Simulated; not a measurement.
# F-CC-F chair bilayer (AB) in a perpendicular field, part 2 of 4

Aim: how the F-CC-F chair bilayer (AB) screens a field along its normal, and what the field does to its bands. A positive field points along +c.

Plane-wave DFT, PBE-D3(BJ), built-in PAW (set soft_1); PAW set soft_1 (the session's first sound run).

So far, gap on the k-mesh (eV): step 2 (relaxing the slab) 3.08.

In doubt: Bader basins on short bonds can need a finer grid (steps 3, 8), which would bear on Bader charges.

### 3. Atoms held, field 0

A sawtooth potential applies the field, turning back in the middle of the vacuum. With the dipole correction the typed value is the field outside the slab. The induced dipole is small, so the SCF threshold is tight.

The cell differs from the one that the last finished run ended in (c 49.033 → 27.175 Å).

File input.yaml:

```yaml
crystal:
  lattice:
    - [2.5977039664, 0.0, 0.0]
    - [-1.2988519832, 2.2496776264, 0.0]
    - [0.0, 0.0, 27.1745846141]
  atoms:
    - { symbol: F, position: [0.6666666667, 0.3333333333, 0.331191815] }
    - { symbol: C, position: [0.6666666667, 0.3333333333, 0.3816914774] }
    - { symbol: C, position: [0.3333333333, 0.6666666667, 0.3997923801] }
    - { symbol: F, position: [0.3333333333, 0.6666666667, 0.4502808571] }
    - { symbol: F, position: [0.0, 0.0, 0.5497191429] }
    - { symbol: C, position: [0.0, 0.0, 0.6002076199] }
    - { symbol: C, position: [0.6666666667, 0.3333333333, 0.6183085226] }
    - { symbol: F, position: [0.6666666667, 0.3333333333, 0.668808185] }
kpoints:
  mp_grid: { grid: [24, 24, 1] }
  band_path:
    path: [[0, 0, 0], [0.5, 0, 0], [0.33333333, 0.33333333, 0], [0, 0, 0]]
    npoints: 16
hamiltonian:
  xc: pbe
  dispersion: d3bj
  pseudopotentials: { kind: paw, paw: { folder: soft_1 } }
scf:
  occupations: { method: fermi_dirac, width: 0.02585 }
  convergence: { dr2_threshold: 1.0e-10 }
efield:
  axis: 3
  dipole_correction: true
  ramp_position: 0.97
  ramp_width: 0.06
  amplitude: 0
output:
  dos: { projected: true, e_range: [-6, 5] }
  bader: true
  write_potential: true
  write_density: true
  volumetric_format: npy
  elf: true
```

Started as:

```
dft run input.yaml --threads 4 --pin off --max-ram 6144MiB --backend cpu --events-out ev --progress --plain --runs-dir out
```

Numbers of over 12 decimals in the logs are rounded to 6 here.

Output:

```text
[...]
Crystal: 8 atoms, lattice volume = 158.808 Å³
Basis set: ecut = 420 eV, 3181 PW (Γ)
Bands: 30, of which v1, the nominal top of the filled ones, is band 22 counted from 1 (21 counted from 0)
Symmetry: 6 space group operations
k-points: 61 of 576 (time reversal used)
[...]
SCF iter   1: F=—  HF=-4234.788479 eV  |F-HF|=—  |Δ(HF+E_count)|=         —  Δρ=8.45e-2  dr2=5.16e0  ethr=3.10e-3  p=0.000 e·Å  D=1.21e-13 V/Å  ΔV_dip=-0.00 eV  dr2_dipole=4.56e-9  V_vac-E_F(+/−)=6.94/6.94 eV  ⟨swp⟩=7.1  Hψ=9022  notcnv=0
efield: sawtooth ramp at fractional position 0.9700 (set: `efield.ramp_position`, or a place that a band, a saddle search or an elastic batch's reference lends), width 0.0600; the density the first Hamiltonian is built on has a dipole p = 0.000 e·Å; the dipole correction subtracts the counter field D = 1.21e-13 V/Å, which shifts the + side's vacuum level by -0.00 eV against the − side's; the planar-averaged density in the ramp window peaks in size at 6.4e-7 e/Å³
[...]
SCF iter   2: F=—  HF=-4233.473222 eV  |F-HF|=—  |Δ(HF+E_count)|=    1.32e0  Δρ=3.92e-2  dr2=9.17e-1  ethr=3.10e-3  p=0.000 e·Å  D=2.65e-5 V/Å  ΔV_dip=-0.00 eV  dr2_dipole=1.05e-8  V_vac-E_F(+/−)=6.61/6.61 eV  ⟨swp⟩=2.1  Hψ=3962  notcnv=0  defer=190
[...]
SCF iter  11: F=-4233.277343 eV  HF=-4233.277343 eV  |F-HF|=2.91e-11  |Δ(HF+E_count)|=  9.73e-11  Δρ=1.36e-7  dr2=1.63e-11  ethr=1.00e-12  p=0.000 e·Å  D=6.56e-8 V/Å  ΔV_dip=-0.00 eV  dr2_dipole=5.94e-14  V_vac-E_F(+/−)=6.14/6.14 eV  ⟨swp⟩=12.6  Hψ=7457  notcnv=0
SCF 1 converged in 11 iterations: F = -4233.277343 eV  dr2 = 1.63e-11
[...]
NSCF: frozen V_eff on 49 k-points
efield: sawtooth ramp at fractional position 0.9700 (kept from the solve that this one continues, or follows in the run), width 0.0600; the density the first Hamiltonian is built on has a dipole p = 0.000 e·Å; the dipole correction subtracts the counter field D = 6.56e-8 V/Å, which shifts the + side's vacuum level by -0.00 eV against the − side's; the planar-averaged density in the ramp window peaks in size at 1.9e-5 e/Å³
[...]
SCF converged after 11 iterations
Free energy (F): -4233.277343 eV
[...]
Internal energy: -4233.277343 eV  (E = F + TS)
E sigma→0 (E₀):  -4233.277343 eV
Fermi energy:    -0.784644 eV
Dipole field:    D = -0.000000 V/Å  (p = -0.000000 e·Å, saw-weighted, corrected)
Work function:   Φ+ = 6.1399 eV   Φ− = 6.1399 eV
Levels:          The Fermi level and band energies are counted from a zero that moves with the ramp; work functions are not
[...]
--- Band table (eV; the first three rows and the last of 61) ---
  k-point 0: bands = [... 18 lower, -2.3550, -2.3550, -2.3478, -2.3478, 0.7368, 1.0085, 5.0505, 5.0505, ... 4 higher]
  k-point 1: bands = [... 18 lower, -2.4821, -2.4748, -2.3995, -2.3920, 0.8402, 1.1132, 5.0532, 5.0639, ... 4 higher]
  k-point 2: bands = [... 18 lower, -2.8170, -2.8106, -2.5216, -2.5129, 1.1058, 1.3781, 5.0889, 5.1030, ... 4 higher]
  k-point 60: bands = [... 18 lower, -6.0145, -5.9585, -5.3498, -5.3498, 6.5709, 6.5753, 6.5753, 6.5820, ... 4 higher]
--- Bader charges: 8 sites ---
  site symbol  charge [e]  shift [e]
     0      F     -0.5980     0.0055
     1      C      0.5979     0.0055
     2      C      0.5982     0.0055
     3      F     -0.5981     0.0055
     4      F     -0.5981     0.0055
     5      C      0.5982     0.0055
     6      C      0.5979     0.0055
     7      F     -0.5980     0.0055
  estimated error of the sums over rays = 5.6e-4 e
```

It took 28 s on 4 threads of Arm Neoverse V2, shared host; peak memory 0.61 GiB.

In the SCF lines HF is the Harris–Foulkes energy and dr2 the Hartree energy of the density residual, in eV; the loop may stop once dr2 is under the threshold and the program's other checks hold. Hψ counts applications of the Hamiltonian.

Numbers from this step:

- dipole along the normal: -2.65e-7 e·Å
- gap along the path: 3.085 eV
- smallest direct gap along the path: 3.085 eV
- ionisation energy, upper face: 7.703 eV
- electron affinity, upper face: 4.618 eV
- gap, the smaller of path and mesh: 3.085 eV

Running mean over a fixed 2.7 Å (it still follows the layers) of the planar mean; the ramp of the sawtooth is left out. The electron's electrostatic potential energy less the Fermi level by z:

| z (Å) | electron's electrostatic potential energy less the Fermi level (eV) |
| --- | --- |
| 3.5 | 6.14 |
| 4.0 | 6.14 |
| 4.5 | 6.14 |
| 5.0 | 6.14 |
| 5.5 | 6.14 |
| 6.0 | 6.14 |
| 6.5 | 6.12 |
| 7.0 | 5.99 |
| 7.5 | 4.75 |
| 8.0 | 2.55 |
| 8.5 | 0.774 |
| 9.0 | -2.50 |
| 9.5 | -7.17 |
| 10.0 | -9.96 |
| 10.5 | -9.73 |
| 11.0 | -9.99 |
| 11.5 | -8.96 |
| 12.0 | -4.70 |
| 12.5 | -0.533 |
| 13.0 | 1.45 |
| 13.5 | 2.04 |
| 14.0 | 1.76 |
| 14.5 | 0.415 |
| 15.0 | -3.05 |
| 15.5 | -7.69 |
| 16.0 | -10.1 |
| 16.5 | -9.71 |
| 17.0 | -10.0 |
| 17.5 | -8.54 |
| 18.0 | -4.09 |
| 18.5 | -0.116 |
| 19.0 | 1.88 |
| 19.5 | 4.00 |
| 20.0 | 5.76 |
| 20.5 | 6.11 |
| 21.0 | 6.14 |
| 21.5 | 6.14 |
| 22.0 | 6.14 |
| 22.5 | 6.14 |
| 23.0 | 6.14 |
| 23.5 | 6.14 |
| 24.0 | 6.14 |

The density of states has structure finer than the step of the table below, so its rows give means over 0.25 eV, whole bins alone (the curve runs from -6 to 3.51 eV). Peaks (eV: height): -5.530: 14.9, -5.150: 13.3, -3.020: 4.46.

Table of density of states by energy, zero at the Fermi level of the run, which the smearing sets inside the gap; means over each step:

energy (eV), density of states (states/eV a cell) and a bar:
```
    -5.75        2.6 ########
    -5.50        9.3 ##############################
    -5.25        7.9 #########################
    -5.00        7.9 ##########################
    -4.75        5.1 ################
    -4.50        1.8 ######
    -4.25        1.9 ######
    -4.00        1.9 ######
    -3.75        2.0 ######
    -3.50        2.2 #######
    -3.25        2.6 ########
    -3.00        3.4 ###########
    -2.75        2.2 #######
    -2.50        1.6 #####
    -2.25        1.3 ####
    -2.00        1.0 ###
    -1.75        0.9 ###
    -1.50        0.1 
    -1.25        0.0 
    -1.00        0.0 
    -0.75        0.0 
    -0.50        0.0 
    -0.25        0.0 
     0.00        0.0 
     0.25        0.0 
     0.50        0.0 
     0.75        0.0 
     1.00        0.0 
     1.25        0.0 
     1.50        0.0 
     1.75        0.2 #
     2.00        0.3 #
     2.25        0.4 #
     2.50        0.5 #
     2.75        0.5 ##
     3.00        0.7 ##
     3.25        0.8 ###
```

Projected DOS per atom over height of the atomic layer and energy from the Fermi level. Layers: F C C F F C C F from below.

Ten even steps from '_' (0.00 states/eV) to '@' (2.00 states/eV), each cell a mean:
```
________________
________________
________________
________________
________________
________________
________________
________________
________________
________________
________________
________________
________________
________________
................
::....::::....::
..____....____..
..____....____..
::____::::____::
%%____%%%%____%%
@@____@@@@____@@
--____----____--
```
Columns: height of the atomic layer (Å) from 9 to 18.2 (not evenly spaced); rows upwards: energy from the Fermi level (eV) from -5.96 to 3.49.

Electronic bands along the path, in eV, zero at the Fermi level of the run, which the smearing sets inside the gap:

| point | band 19 | band 20 | band 21 | band 22 | band 23 | band 24 | band 25 | band 26 |
| --- | --- | --- | --- | --- | --- | --- | --- | --- |
| Γ | -1.57 | -1.57 | -1.56 | -1.56 | 1.52 | 1.79 | 5.84 | 5.84 |
| halfway | -4.06 | -4.01 | -2.48 | -2.46 | 3.20 | 3.34 | 6.19 | 6.35 |
| M | -5.14 | -5.12 | -3.01 | -2.98 | 3.88 | 3.90 | 7.11 | 7.28 |
| halfway | -5.28 | -5.25 | -3.76 | -3.75 | 5.79 | 5.85 | 7.53 | 7.62 |
| K | -5.23 | -5.17 | -4.57 | -4.57 | 7.36 | 7.36 | 7.36 | 7.37 |
| halfway | -4.09 | -4.03 | -3.09 | -3.08 | 4.02 | 4.18 | 7.23 | 7.31 |
| Γ | -1.57 | -1.57 | -1.56 | -1.56 | 1.52 | 1.79 | 5.84 | 5.84 |

Electrostatic potential energy in the ca plane at fractional y = 0.333, with atoms of F and C within 0.2 Å of it. With pseudopotentials it is smooth inside the atoms' cores, unlike the true potential.

Ten even steps from '0' (-49 eV) to '9' (5 eV), each cell a mean:
```
99999999999999999997567545889999999999987446
99999999999999999983114102789999999999985003
99999999999999999982003000689999999999983001
99999999999999999994225203789999999999985114
99999999999999999998678656789999999999987657
99999999999999999999998877788899999998887788
99999999999999999999999877788899999988876788
99999999999999999999998877789999999998887778
```
Columns run along c (16.0 Å, from fractional 0.06 to 0.65 of the cell; values clipped at the 3rd and 97th percentile), rows up along a (2.6 Å). Atoms in or near the plane, at fractional coordinates: F at (0.33, 0.67), C at (0.38, 0.67), C at (0.62, 0.67).

Valence density in the ca plane at fractional y = 0.333, with atoms of F and C within 0.2 Å of it. It is the smooth field of the valence electrons, not physical close to the nuclei.

Values in units of 1e0 e/Å³, 5 rows by 16 columns, each cell a mean:
```
0.0 0.0 0.0 0.0 0.0 0.0 0.2 3.0 1.1 0.8 0.1 0.1 0.0 0.2 0.5 1.2
0.0 0.0 0.0 0.0 0.0 0.0 0.4 8.1 1.7 0.9 0.1 0.0 0.0 0.1 0.6 1.6
0.0 0.0 0.0 0.0 0.0 0.0 0.2 2.7 1.0 0.8 0.2 0.1 0.0 0.2 0.5 1.1
0.0 0.0 0.0 0.0 0.0 0.0 0.0 0.2 0.4 0.6 0.6 0.2 0.1 0.5 0.5 0.5
0.0 0.0 0.0 0.0 0.0 0.0 0.0 0.2 0.4 0.6 0.5 0.2 0.1 0.6 0.5 0.5
```
Columns run along c (16.0 Å, from fractional 0.06 to 0.65 of the cell), rows up along a (2.6 Å). Atoms in or near the plane, at fractional coordinates: F at (0.33, 0.67), C at (0.38, 0.67), C at (0.62, 0.67).

ELF in the ca plane at fractional y = 0.333, with atoms of F and C within 0.2 Å of it. It is the smooth field of the valence electrons, not physical close to the nuclei.

Values, 5 rows by 16 columns, each cell a mean:
```
0.00 0.00 0.00 0.00 0.00 0.01 0.35 0.77 0.51 0.54 0.13 0.08 0.05 0.18 0.41 0.56
0.00 0.00 0.00 0.00 0.00 0.01 0.41 0.66 0.42 0.33 0.02 0.01 0.01 0.02 0.30 0.31
0.00 0.00 0.00 0.00 0.00 0.01 0.34 0.76 0.51 0.56 0.17 0.10 0.05 0.18 0.41 0.56
0.00 0.00 0.00 0.00 0.00 0.00 0.07 0.24 0.31 0.52 0.51 0.33 0.20 0.61 0.42 0.43
0.00 0.00 0.00 0.00 0.00 0.00 0.08 0.27 0.31 0.52 0.51 0.33 0.20 0.59 0.42 0.44
```
Columns run along c (16.0 Å, from fractional 0.06 to 0.65 of the cell), rows up along a (2.6 Å). Atoms in or near the plane, at fractional coordinates: F at (0.33, 0.67), C at (0.38, 0.67), C at (0.62, 0.67).

The gap is 3.08 eV, with the valence edge 7.70 eV and the conduction edge 4.62 eV under the upper vacuum level.

### 4. Single point, field 0.1 V/Å

input.yaml, as its differences from that of step 3:

```diff
@@ -29,8 +29,6 @@
   dipole_correction: true
-  ramp_position: 0.97
-  ramp_width: 0.06
-  amplitude: 0
+  ramp_position: 0.9363
+  ramp_width: 0.1273
+  amplitude: 0.1
 output:
-  dos: { projected: true, e_range: [-6, 5] }
-  bader: true
   write_potential: true
@@ -38,2 +36 @@
   volumetric_format: npy
-  elf: true
```

Output:

```text
[...]
Crystal: 8 atoms, lattice volume = 158.808 Å³
Basis set: ecut = 420 eV, 3181 PW (Γ)
Bands: 30, of which v1, the nominal top of the filled ones, is band 22 counted from 1 (21 counted from 0)
Symmetry: 6 space group operations
k-points: 61 of 576 (time reversal used)
[...]
k-point 0: bands = [... 18 lower, -2.4761, -2.4761, -2.2263, -2.2263, 0.6870, 1.0580, 4.6571, 4.9265, ... 4 higher]
  k-point 1: bands = [... 18 lower, -2.6032, -2.5205, -2.3534, -2.2707, 0.7905, 1.1625, 4.7053, 4.9506, ... 4 higher]
  k-point 2: bands = [... 18 lower, -2.9385, -2.6887, -2.6420, -2.3921, 1.0559, 1.4276, 4.8334, 5.0290, ... 4 higher]
  k-point 60: bands = [... 18 lower, -5.9024, -5.8656, -5.4734, -5.2249, 6.4375, 6.4647, 6.6858, 6.7154, ... 4 higher]
[key lines of the parts left out:]
SCF converged after 12 iterations
Free energy (F): -4233.278456 eV
Fermi energy:    -0.756097 eV
Dipole field:    D = 0.025380 V/Å  (p = 0.022275 e·Å, saw-weighted, corrected)
```

Run time: 13 s. Hardware: 4 threads; peak memory 0.57 GiB.

The dipole is 0.0223 e·Å, and the gap 2.913 eV.

### 5. Atoms held, field -0.1 V/Å

input.yaml, as its differences from that of step 4:

```diff
@@ -31,3 +31,3 @@
   ramp_width: 0.1273
-  amplitude: 0.1
+  amplitude: -0.1
 output:
```

Output:

```text
[...]
Crystal: 8 atoms, lattice volume = 158.808 Å³
Basis set: ecut = 420 eV, 3181 PW (Γ)
Bands: 30, of which v1, the nominal top of the filled ones, is band 22 counted from 1 (21 counted from 0)
Symmetry: 6 space group operations
k-points: 61 of 576 (time reversal used)
[...]
k-point 0: bands = [... 18 lower, -2.4763, -2.4763, -2.2265, -2.2265, 0.6868, 1.0578, 4.6571, 4.9263, ... 4 higher]
  k-point 1: bands = [... 18 lower, -2.6034, -2.5207, -2.3536, -2.2709, 0.7903, 1.1623, 4.7052, 4.9504, ... 4 higher]
  k-point 2: bands = [... 18 lower, -2.9388, -2.6889, -2.6422, -2.3923, 1.0557, 1.4274, 4.8333, 5.0289, ... 4 higher]
  k-point 60: bands = [... 18 lower, -5.9026, -5.8658, -5.4736, -5.2251, 6.4373, 6.4645, 6.6856, 6.7152, ... 4 higher]
[key lines of the parts left out:]
SCF converged after 12 iterations
Free energy (F): -4233.278456 eV
Fermi energy:    -0.756300 eV
Dipole field:    D = -0.025380 V/Å  (p = -0.022274 e·Å, saw-weighted, corrected)
```

Run time: 13 s. Hardware: 4 threads; peak memory 0.58 GiB; 49 s of CPU time.

The dipole is -0.0223 e·Å, and the gap 2.913 eV.

### 6. Atoms held, field 0.2 V/Å

input.yaml, as its differences from that of step 5:

```diff
@@ -31,3 +31,3 @@
   ramp_width: 0.1273
-  amplitude: -0.1
+  amplitude: 0.2
 output:
```

Output:

```text
[...]
Crystal: 8 atoms, lattice volume = 158.808 Å³
Basis set: ecut = 420 eV, 3181 PW (Γ)
Bands: 30, of which v1, the nominal top of the filled ones, is band 22 counted from 1 (21 counted from 0)
Symmetry: 6 space group operations
k-points: 61 of 576 (time reversal used)
[...]
k-point 0: bands = [... 18 lower, -2.6007, -2.6007, -2.1013, -2.1013, 0.5850, 1.1587, 4.1622, 4.8016, ... 4 higher]
  k-point 1: bands = [... 18 lower, -2.7278, -2.6451, -2.2283, -2.1456, 0.6886, 1.2631, 4.2131, 4.8199, ... 4 higher]
  k-point 2: bands = [... 18 lower, -3.0630, -2.7666, -2.5635, -2.2670, 0.9537, 1.5282, 4.3623, 4.8701, ... 4 higher]
  k-point 60: bands = [... 18 lower, -5.8103, -5.7204, -5.5925, -5.0991, 6.2985, 6.3539, 6.7960, 6.8540, ... 4 higher]
[key lines of the parts left out:]
SCF converged after 12 iterations
Free energy (F): -4233.281798 eV
Fermi energy:    -0.744584 eV
Dipole field:    D = 0.050762 V/Å  (p = 0.044550 e·Å, saw-weighted, corrected)
```

Wall time 13 s (4 threads); peak memory 0.58 GiB.

The dipole is 0.0445 e·Å, and the gap 2.686 eV.

### 7. Single point, field -0.2 V/Å

input.yaml, as its differences from that of step 6:

```diff
@@ -31,3 +31,3 @@
   ramp_width: 0.1273
-  amplitude: 0.2
+  amplitude: -0.2
 output:
```

Output:

```text
[...]
Crystal: 8 atoms, lattice volume = 158.808 Å³
Basis set: ecut = 420 eV, 3181 PW (Γ)
Bands: 30, of which v1, the nominal top of the filled ones, is band 22 counted from 1 (21 counted from 0)
Symmetry: 6 space group operations
k-points: 61 of 576 (time reversal used)
[...]
k-point 0: bands = [... 18 lower, -2.6012, -2.6012, -2.1017, -2.1017, 0.5846, 1.1583, 4.1621, 4.8011, ... 4 higher]
  k-point 1: bands = [... 18 lower, -2.7282, -2.6455, -2.2287, -2.1460, 0.6882, 1.2627, 4.2130, 4.8195, ... 4 higher]
  k-point 2: bands = [... 18 lower, -3.0635, -2.7670, -2.5639, -2.2674, 0.9533, 1.5278, 4.3622, 4.8698, ... 4 higher]
  k-point 60: bands = [... 18 lower, -5.8107, -5.7208, -5.5929, -5.0995, 6.2981, 6.3535, 6.7956, 6.8535, ... 4 higher]
[key lines of the parts left out:]
SCF converged after 12 iterations
Free energy (F): -4233.281798 eV
Fermi energy:    -0.744990 eV
Dipole field:    D = -0.050761 V/Å  (p = -0.044550 e·Å, saw-weighted, corrected)
```

It took 12 s on 4 threads; peak memory 0.58 GiB; 46 s of CPU time.

The dipole is -0.0445 e·Å, and the gap 2.686 eV.

### 8. Atoms held, field 0.35 V/Å

input.yaml, as its differences from that of step 7:

```diff
@@ -29,6 +29,8 @@
   dipole_correction: true
-  ramp_position: 0.9363
-  ramp_width: 0.1273
-  amplitude: -0.2
+  ramp_position: 0.9148
+  ramp_width: 0.1704
+  amplitude: 0.35
 output:
+  dos: { projected: true, e_range: [-6, 5] }
+  bader: true
   write_potential: true
@@ -36 +38,2 @@
   volumetric_format: npy
+  elf: true
```

Output:

```text
[...]
Crystal: 8 atoms, lattice volume = 158.808 Å³
Basis set: ecut = 420 eV, 3181 PW (Γ)
Bands: 30, of which v1, the nominal top of the filled ones, is band 22 counted from 1 (21 counted from 0)
Symmetry: 6 space group operations
k-points: 61 of 576 (time reversal used)
[...]
--- Bader charges: 8 sites ---
  site symbol  charge [e]  shift [e]
     0      F     -0.6056     0.0055
     1      C      0.5929     0.0058
     2      C      0.6032     0.0051
     3      F     -0.5910     0.0054
     4      F     -0.6051     0.0056
     5      C      0.5932     0.0059
     6      C      0.6028     0.0051
     7      F     -0.5904     0.0054
  estimated error of the sums over rays = 5.6e-4 e
[key lines of the parts left out:]
SCF converged after 12 iterations
Free energy (F): -4233.290986 eV
Fermi energy:    -0.739982 eV
Dipole field:    D = 0.088840 V/Å  (p = 0.077968 e·Å, saw-weighted, corrected)
```

Wall time 29 s (4 threads); peak memory 0.58 GiB; 1.9 min of CPU time.

The dipole is 0.0780 e·Å, and the gap 2.321 eV.

[end of part 2 of 4]

[Logs are printed without paths, hosts, clocks, repeated set-up lines and the standing remarks that a program may print on its own settings, such as how far it seeks lower states.]

[Hosts, paths, dates, database ids (printed as entryN), source tags and the programs' standing remarks are cut or masked in the printed files.]

[Maps of the electrostatic potential energy from the program leave out the sawtooth potential of an applied field or a dipole correction, so their vacuum need not be flat; planar profiles and work functions include it.]
